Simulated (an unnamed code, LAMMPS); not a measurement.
# Molecular dynamics of liquid (K,Li)2CO3 at 900 K (96 atoms), part 3 of 3

How do the atoms of liquid (K,Li)2CO3 at 900 K (96 atoms) move, and what local order do they keep?

unnamed code; Kohn-Sham DFT, PBE, PAW (set soft_2), plane waves.

The cell: 16 C, 48 O, 12 K and 20 Li. The network of bonds at the start is that of the classical potential that made the cell. Only the Γ point is sampled, in a cell whose shortest periodic width is 11 Å.

So far, density (g/cm³): step 5 (local order late in the run) 1.94.

**6. Single point at the last frame**

The last frame is solved once more, with the analyses that the dynamics left out.

input.yaml reads:

```yaml
crystal:
  lattice:
    - [11.03082, 0.0, 0.0]
    - [0.0, 11.03082, 0.0]
    - [0.0, 0.0, 11.03082]
  atoms:
    - { symbol: C, position: [0.56195, 0.57402, 0.60365] }
    - { symbol: O, position: [0.52217, 0.46309, 0.62779] }
    - { symbol: O, position: [0.56431, 0.59499, 0.48424] }
    - { symbol: O, position: [0.60138, 0.64309, 0.68832] }
    - { symbol: C, position: [0.69452, 0.18003, 0.12937] }
    - { symbol: O, position: [0.75842, 0.22487, 0.05192] }
    - { symbol: O, position: [0.58953, 0.22912, 0.14952] }
    - { symbol: O, position: [0.73134, 0.08154, 0.1878] }
    - { symbol: C, position: [0.36713, 0.52254, 0.87787] }
    - { symbol: O, position: [0.483, 0.50356, 0.916] }
    - { symbol: O, position: [0.32262, 0.45627, 0.79458] }
    - { symbol: O, position: [0.3094, 0.62028, 0.90951] }
    - { symbol: C, position: [0.71592, 0.30711, 0.78648] }
    - { symbol: O, position: [0.62389, 0.23183, 0.81664] }
    - { symbol: O, position: [0.70749, 0.41671, 0.81691] }
    - { symbol: O, position: [0.81246, 0.25713, 0.73766] }
    - { symbol: C, position: [0.94707, 0.63498, 0.16737] }
    - { symbol: O, position: [0.89538, 0.5488, 0.10994] }
    - { symbol: O, position: [0.92346, 0.74981, 0.16786] }
    - { symbol: O, position: [0.06472, 0.60289, 0.19347] }
    - { symbol: C, position: [0.13659, 0.21527, 0.66914] }
    - { symbol: O, position: [0.12598, 0.21402, 0.54594] }
    - { symbol: O, position: [0.10233, 0.31723, 0.71957] }
    - { symbol: O, position: [0.1772, 0.12813, 0.73584] }
    - { symbol: C, position: [0.90734, 0.63942, 0.80475] }
    - { symbol: O, position: [0.80404, 0.65518, 0.86394] }
    - { symbol: O, position: [0.96512, 0.53508, 0.80134] }
    - { symbol: O, position: [0.96157, 0.73954, 0.75796] }
    - { symbol: C, position: [0.84639, 0.37049, 0.45787] }
    - { symbol: O, position: [0.78791, 0.39757, 0.36583] }
    - { symbol: O, position: [0.88492, 0.45576, 0.55138] }
    - { symbol: O, position: [0.91016, 0.26456, 0.47343] }
    - { symbol: C, position: [0.52247, 0.20917, 0.53773] }
    - { symbol: O, position: [0.59434, 0.11371, 0.56624] }
    - { symbol: O, position: [0.42505, 0.22794, 0.59907] }
    - { symbol: O, position: [0.54814, 0.26181, 0.42167] }
    - { symbol: C, position: [0.59326, 0.73191, 0.18729] }
    - { symbol: O, position: [0.54549, 0.63645, 0.24655] }
    - { symbol: O, position: [0.63633, 0.72497, 0.0803] }
    - { symbol: O, position: [0.57305, 0.82992, 0.26126] }
    - { symbol: C, position: [0.18345, 0.30643, 0.0641] }
    - { symbol: O, position: [0.17637, 0.34232, 0.17908] }
    - { symbol: O, position: [0.089, 0.30039, 0.99312] }
    - { symbol: O, position: [0.29175, 0.26611, 0.02432] }
    - { symbol: C, position: [0.24925, 0.51577, 0.42544] }
    - { symbol: O, position: [0.13875, 0.49164, 0.45037] }
    - { symbol: O, position: [0.33077, 0.42302, 0.42704] }
    - { symbol: O, position: [0.28599, 0.62557, 0.44004] }
    - { symbol: C, position: [0.6594, 0.9709, 0.915] }
    - { symbol: O, position: [0.746, 0.91508, 0.98602] }
    - { symbol: O, position: [0.67278, 0.93896, 0.80345] }
    - { symbol: O, position: [0.55986, 0.01572, 0.96162] }
    - { symbol: C, position: [0.873, 0.93789, 0.53281] }
    - { symbol: O, position: [0.90604, 0.00945, 0.44424] }
    - { symbol: O, position: [0.83152, 0.9938, 0.63471] }
    - { symbol: O, position: [0.85613, 0.81926, 0.51627] }
    - { symbol: C, position: [0.3079, 0.88223, 0.5044] }
    - { symbol: O, position: [0.30325, 0.88821, 0.62477] }
    - { symbol: O, position: [0.22737, 0.93675, 0.45886] }
    - { symbol: O, position: [0.39676, 0.86541, 0.4366] }
    - { symbol: C, position: [0.24905, 0.97099, 0.09686] }
    - { symbol: O, position: [0.35742, 0.99391, 0.1623] }
    - { symbol: O, position: [0.26284, 0.92064, 0.98797] }
    - { symbol: O, position: [0.15279, 0.99468, 0.1565] }
    - { symbol: K, position: [0.67625, 0.42842, 0.16405] }
    - { symbol: K, position: [0.0272, 0.04338, 0.88968] }
    - { symbol: K, position: [0.60693, 0.86206, 0.55273] }
    - { symbol: K, position: [0.37449, 0.03921, 0.77504] }
    - { symbol: K, position: [0.8032, 0.61878, 0.4142] }
    - { symbol: K, position: [0.48763, 0.78228, 0.87593] }
    - { symbol: K, position: [0.17684, 0.6303, 0.62343] }
    - { symbol: K, position: [0.98349, 0.16011, 0.25275] }
    - { symbol: K, position: [0.37541, 0.55597, 0.11462] }
    - { symbol: K, position: [0.31503, 0.23013, 0.31971] }
    - { symbol: K, position: [0.06347, 0.85564, 0.32978] }
    - { symbol: K, position: [0.10777, 0.72326, 0.96627] }
    - { symbol: Li, position: [0.91853, 0.40515, 0.71469] }
    - { symbol: Li, position: [0.14306, 0.00403, 0.56453] }
    [... 12 atom lines left out ...]
    - { symbol: Li, position: [0.78288, 0.75222, 0.00427] }
    - { symbol: Li, position: [0.91636, 0.14162, 0.59325] }
    - { symbol: Li, position: [0.6464, 0.16441, 0.34017] }
    - { symbol: Li, position: [0.65644, 0.91055, 0.14327] }
    - { symbol: Li, position: [0.67336, 0.56178, 0.83737] }
    - { symbol: Li, position: [0.50577, 0.44652, 0.43869] }
kpoints:
  mp_grid: { grid: [1, 1, 1] }
hamiltonian:
  xc: pbe
scf:
  occupations: { method: fixed }
output:
  forces: true
  stress: true
  populations: true
  dos:
    method: { smearing: { sigma: 0.08 } }
    de: 0.1
    projected: { site_lists: { C: [C], K: [K], Li: [Li], O: [O] } }
  eigenvalues: true
  write_density: true
  write_potential: true
  volumetric_format: npy
  elf: true
```

The run is started by

```
dft run input.yaml --threads 4 --pin off --max-ram 8192MiB --backend cpu --events-out ev --progress --plain --runs-dir out
```

Numbers of over 12 decimals in the logs are rounded to 6 here.

What it wrote:

```text
[...]
Crystal: 96 atoms, lattice volume = 1342.219 Å³
Basis set: ecut = 420 eV, 26145 PW (Γ), exchange–correlation on 150×150×150 points (8 copies of the dense FFT grid, shifted against one another)
Bands: 356, of which v1, the nominal top of the filled ones, is band 260 counted from 1 (259 counted from 0)
Symmetry: 1 space group operations
[...]
k-points: 1
[...]
SCF iter   1: F=—  HF=-53840.205317 eV  |F-HF|=—  |Δ(HF+E_count)|=         —  Δρ=2.49e-3  dr2=1.07e-1  ethr=1.77e-3  ⟨swp⟩=5.0  Hψ=1241  notcnv=0  defer=94
[...]
SCF iter   9: F=-53840.189480 eV  HF=-53840.189480 eV  |F-HF|=7.03e-8  |Δ(HF+E_count)|=   3.86e-7  Δρ=2.68e-6  dr2=9.77e-8  ethr=1.92e-11  ⟨swp⟩=19.0  Hψ=3495  notcnv=0
SCF 1 converged in 9 iterations: F = -53840.189480 eV  dr2 = 9.77e-8
[...]
SCF converged after 9 iterations
Free energy (F): -53840.189480 eV
[...]
Internal energy: -53840.189480 eV  (E = F + TS)
E sigma→0 (E₀):  -53840.189480 eV
Fermi energy:    2.660469 eV
[...]
--- Forces (eV/Å), atoms counted from 1 ---
  atom   1  C     -0.09256358    -2.04903459    -0.69626261
  atom   2  O     -0.04224043     0.85213617     0.45835549
  atom   3  O      0.37933686     1.59398262     1.76312459
  atom   4  O     -0.40147856     0.28984628    -0.78436558
  atom   5  C      0.05421096    -4.16125631     3.52964735
  atom   6  O      3.45264069     2.34205663    -3.26029096
  atom   7  O     -2.09887685    -0.57867880     0.41020957
  atom   8  O     -1.03418251     1.38470522     0.81309032
  atom   9  C      1.58682149     1.53754502    -1.29977879
  atom  10  O     -2.05994114     0.53596898     0.37873949
  atom  11  O     -0.27937758    -1.52918671    -0.12558005
  atom  12  O      0.37785283    -0.56100115     0.46534882
  atom  13  C      0.44275433    -2.34306473     0.95078523
  atom  14  O      0.61433061     1.27483232    -1.16814520
[...]
atom  95  Li    -0.46984200     1.09069122    -0.25814699
  atom  96  Li    -0.10280685    -1.01039477     0.40353890
  max |Σ_I F_I| component: 1.26e-4 eV/Å
--- Stress (GPa, compression-positive) ---
        0.570653       0.902707       0.757211
        0.902707      -0.387284      -0.618495
        0.757211      -0.618491      -0.693549
  P = ⅓ Tr σ = -0.1701 GPa (-1.701 kbar)
--- Band table (eV) ---
[...]
--- Löwdin populations: 96 sites ---
  site symbol       q [e]
     0      C      3.3360
     1      O      6.6835
     2      O      6.6946
[...]
95     Li      2.2315
  spilling = 0.008535 (of n_electrons = 520.000000)
```

Run time: 21 s. Hardware: 4 threads of Arm Neoverse V1, shared host; peak memory 1.6 GiB.

The run gave:

```
free energy                                      : -53840.1895 eV
free energy per atom                             : -560.8353 eV/atom
SCF cycles                                       : 9
pressure                                         : -0.1701 GPa
r.m.s. force component                           : 1.495 eV/Å
longest force                                    : 9.36 eV/Å
Fermi energy                                     : 2.66 eV
gap (highest filled to lowest empty level) : 3.161 eV
spilling of the projection                       : 0.008535
```

Length of the force by element:

```csv
element,coordination,atoms,mean length of the force (eV/Å),spread,least,most
C,all,16,3.74,1.29,1.94,5.77
K,all,12,0.803,0.557,0.0524,2.17
Li,all,20,0.946,0.361,0.495,1.72
O,all,48,2.34,1.44,0.543,9.36
```

Löwdin charges by element (they lack the spilled electrons, 0.046 e an atom on average):

```csv
element,coordination,atoms,mean charge (e),spread,least,most
C,all,16,0.627,0.0244,0.593,0.690
K,all,12,0.849,0.0109,0.831,0.867
Li,all,20,0.776,0.0129,0.756,0.799
O,all,48,-0.652,0.0494,-0.757,-0.539
```

Density of states as counts of states in windows of 1 eV (from the Fermi level), total and the larger projections:

```csv
from (eV),to (eV),total,O p,C p,O s
-10,-9,0.0,0.0,0.0,0.0
-9,-8,14.3,7.8,0.1,3.9
-8,-7,17.8,9.7,0.2,4.9
-7,-6,54.1,34.4,12.0,5.6
-6,-5,40.0,25.1,9.9,3.7
-5,-4,1.8,1.1,0.7,0.0
-4,-3,7.5,6.9,0.0,0.0
-3,-2,67.0,63.8,0.2,0.2
-2,-1,57.5,55.7,0.2,0.1
-1,0,26.9,26.3,0.0,0.0
0,1,1.1,1.1,0.0,0.0
1,3,0.0,0.0,0.0,0.0
3,4,6.3,1.4,1.6,0.4
4,5,27.7,7.9,9.3,0.7
```

The curve was stored every 0.100 eV, coarse against its broadening of 0.08 eV, so these counts are rough.

With fixed occupations the program's Fermi level is the highest filled level; weight inside the gap is the broadening of levels at its edges.

Between -26 and -10 eV lie 168 more states.

The stored curve holds about 456 of the 520 electrons; the rest, give or take the few that broadening carries across the Fermi level, lie in deeper levels below its range.

The levels nearest the highest filled one (over half full), pooled over k-points and spins:

```csv
level less the highest filled one (eV),occupation
-0.413,2
-0.295,2
-0.228,2
-0.216,2
-0.0699,2
0,2
3.16,0
3.65,0
3.85,0
4.08,0
4.10,0
4.19,0
```

Valence density in the ac plane at fractional y = 0.214, with atoms of O and C and K and Li within 0.2 Å of it. It is the smooth field of the valence electrons, not physical close to the nuclei.

Values in e/Å³, 13 rows by 16 columns, each cell a mean:
```
0.1 0.2 0.1 0.1 0.4 0.2 0.0 0.0 0.0 2.4 2.0 0.2 0.2 0.1 0.0 0.0
0.0 0.0 0.0 0.0 0.0 0.0 0.0 0.0 0.1 1.0 1.5 0.2 0.1 0.0 0.0 0.0
0.0 0.1 0.2 0.1 0.0 0.0 0.0 0.0 0.2 2.5 3.8 0.5 0.5 0.7 0.1 0.0
0.1 0.6 1.1 0.5 0.1 0.0 0.1 0.1 0.1 0.2 0.3 0.2 1.4 1.8 0.2 0.0
0.1 1.0 1.7 0.5 0.0 0.2 2.1 1.9 0.3 0.1 0.1 0.1 0.2 0.2 0.1 0.0
0.2 2.7 4.2 0.5 0.0 0.2 2.9 3.2 1.4 0.6 0.1 0.0 0.0 0.1 0.2 0.1
0.1 1.2 1.9 0.3 0.0 0.0 0.2 0.6 1.4 0.8 0.1 0.0 0.0 0.3 1.4 0.7
0.0 0.0 0.0 0.1 0.3 0.5 0.1 0.2 1.5 1.3 0.2 0.0 0.0 0.2 0.6 0.3
0.2 0.0 0.0 0.2 2.5 3.3 0.7 0.1 0.3 0.3 0.3 0.0 0.0 0.0 0.1 0.3
1.3 0.1 0.0 0.1 1.2 1.7 0.3 0.0 0.1 0.2 0.1 0.1 0.0 0.0 0.3 1.7
0.4 0.1 0.0 0.0 0.1 0.1 0.0 0.0 0.8 3.7 1.5 0.6 0.2 0.0 0.1 0.5
0.0 0.0 0.1 0.1 0.3 0.2 0.0 0.0 0.7 2.9 1.7 2.2 2.3 0.4 0.0 0.0
0.1 0.2 0.2 0.3 1.3 0.8 0.1 0.0 0.1 0.9 0.9 2.1 4.3 0.7 0.0 0.0
```
Columns run along a (11.0 Å), rows up along c (11.0 Å). Atoms in or near the plane, at fractional coordinates: O at (0.76, 0.05), O at (0.59, 0.15), O at (0.62, 0.82), C at (0.14, 0.67), O at (0.13, 0.55), C at (0.52, 0.54), O at (0.43, 0.60), K at (0.32, 0.32), Li at (0.61, 0.98).

Electrostatic potential energy in the ac plane at fractional y = 0.214, with atoms of O and C and K and Li within 0.2 Å of it. With pseudopotentials it is smooth inside the atoms' cores, unlike the true potential.

Ten even steps from '_' (-41 eV) to '@' (8 eV), each cell a mean:
```
@@@@@@@@@@@@@@@@@@@@@@@@@@@@@@%%%%**::..==%%@@@@@@@@@@@@@@@@@@
@@@@@@@@@@@@@@@@@@@@@@@@@@@@@@@@%%%%**++##@@@@@@@@@@@@@@@@@@@@
@@@@@@@@@@%%%%%%@@@@@@@@@@@@@@@@@@@@%%##%%@@@@@@@@@@@@@@@@@@@@
@@@@@@@@@@@@%%%%@@@@@@@@@@@@@@@@@@%%--..::##@@@@@@@@@@@@@@@@@@
@@@@@@@@@@@@@@@@@@@@@@@@@@@@@@@@@@%%::__..**%%@@@@@@@@@@@@@@@@
@@@@@@@@%%%%@@@@@@@@@@@@@@@@@@@@@@@@##++**%%%%%%**==**@@@@@@@@
@@@@%%++--++##@@@@@@@@@@@@@@@@@@@@@@@@@@@@%%%%%%++--++@@@@@@@@
@@%%**______**%%@@@@@@@@@@@@@@@@@@@@@@@@@@%%%%@@%%%%@@@@@@@@@@
@@@@##::__::##@@@@@@@@%%==::==%%@@@@@@@@@@@@@@@@@@@@@@@@%%%%@@
@@@@##--..++%%@@@@@@@@##..____====**%%@@@@@@@@@@@@@@@@%%%%%%@@
@@@@++____::%%@@@@@@@@@@++--::____..**@@@@@@@@@@@@@@@@@@@@@@@@
@@@@##::..++@@@@@@@@@@@@@@%%**..__..##@@@@@@@@@@@@@@@@%%##%%@@
@@@@@@@@%%@@@@@@@@@@@@@@@@@@%%##++**%%@@@@@@@@@@@@@@@@**==**@@
@@@@@@@@@@@@@@@@@@%%%%@@@@@@@@%%==--##@@@@@@@@@@@@@@@@@@%%@@@@
@@@@@@@@@@@@@@%%**++==**%%@@@@@@##**%%%%%%%%@@@@@@@@@@@@@@@@@@
%%%%@@@@@@@@%%##::____::**%%@@@@@@@@%%**++##%%@@@@@@@@@@@@%%%%
++##%%@@@@@@%%**::____::**%%@@@@@@@@%%####%%%%@@@@@@@@@@%%**++
::**%%@@@@@@@@%%++----++%%@@@@@@@@@@@@@@%%%%@@@@@@@@@@%%##==::
==**%%@@@@@@@@@@%%%%%%%%@@@@@@@@@@@@%%%%%%%%%%@@@@@@@@%%##++--
##%%@@@@@@@@@@@@@@@@@@@@@@@@@@@@%%--..::**++++%%@@@@@@@@%%%%##
@@@@@@@@@@@@@@@@@@@@@@@@@@@@@@@@##::____::__..**%%@@@@@@@@@@%%
@@@@@@@@@@%%@@@@@@@@@@@@@@@@@@@@@@##==++++::__..--%%@@@@@@@@@@
@@@@@@@@@@%%%%%%##**%%@@%%%%%%@@@@%%%%####**..____++@@@@@@@@@@
@@@@@@@@@@@@@@%%**==##@@@@%%%%%%%%##====++%%++::--%%@@@@@@@@@@
```
Columns run along a (11.0 Å; values clipped at the 3rd and 97th percentile), rows up along c (11.0 Å). Atoms in or near the plane, at fractional coordinates: O at (0.76, 0.05), O at (0.59, 0.15), O at (0.62, 0.82), C at (0.14, 0.67), O at (0.13, 0.55), C at (0.52, 0.54), O at (0.43, 0.60), K at (0.32, 0.32), Li at (0.61, 0.98).

Mean Löwdin charges: C +0.63, K +0.85, Li +0.78, O -0.65 e (they miss 0.85 % of the electrons, so they add up to more than the cell's charge).

Local excerpt of 8 atoms (numbers count through the whole input) about O30, whose charge lies farthest from its element's mean; x, y, z are measured from there.

```csv
atom,x,y,z,distance (Å),Löwdin charge (e),Fx,Fy,Fz (eV/Å)
O30,0.00,0.00,0.00,0.00,-0.54,-0.54,-0.15,-0.19
C29,0.65,-0.30,1.02,1.24,0.62,4.48,-0.88,3.53
O32,1.35,-1.47,1.19,2.32,-0.68,-2.43,2.46,-1.21
O31,1.07,0.64,2.05,2.40,-0.76,-1.69,-1.70,-2.69
K69,0.17,2.44,0.53,2.50,0.86,-0.25,0.88,0.11
K65,-1.23,0.34,-2.23,2.57,0.84,0.27,1.29,-0.03
Li93,-1.56,-2.57,-0.28,3.02,0.80,0.43,-0.48,-0.17
O36,-2.64,-1.50,0.62,3.10,-0.74,-1.43,-0.33,3.71
```

**7. Outcome**

```json
{
 "mean temperature, second half": "1168 K",
 "temperature swing, second half": "99.44 K",
 "mean pressure, second half": "2.008 GPa",
 "slope of the conserved energy against time, by least squares": "-0.0236 meV/atom/ps",
 "free energy per atom": "-560.8353 eV/atom",
 "pressure": "-0.1701 GPa",
 "r.m.s. force component": "1.495 eV/Å",
 "gap (highest filled to lowest empty level)": "3.161 eV",
 "wall time of the 3 DFT runs": "43 min"
}
```

What this shows: Over the second half of 304 fs the temperature averages 1168 K with swings of 99 K r.m.s. The conserved energy stays within 0.68 meV/atom, peak to peak. The mean temperature of 1168 K lies well off the 900 K of the input: without a thermostat, the energy that the start releases heats the cell. The run spans 0.30 ps, too short for its means to be equilibrium values. The highest filled and lowest empty levels differ by 3.16 eV (at Γ alone); a semilocal functional tends to put such gaps too low. In a disordered cell it changes from sample to sample and from frame to frame.

**Limits.** The pressure of a single frame lacks the kinetic term, about 1.2 GPa here.

[Logs are printed without paths, hosts, clocks, repeated set-up lines and the standing remarks that a program may print on its own settings, such as how far it seeks lower states.]

[Hosts, paths, dates, database ids (printed as entryN), source tags and the programs' standing remarks are cut or masked in the printed files.]
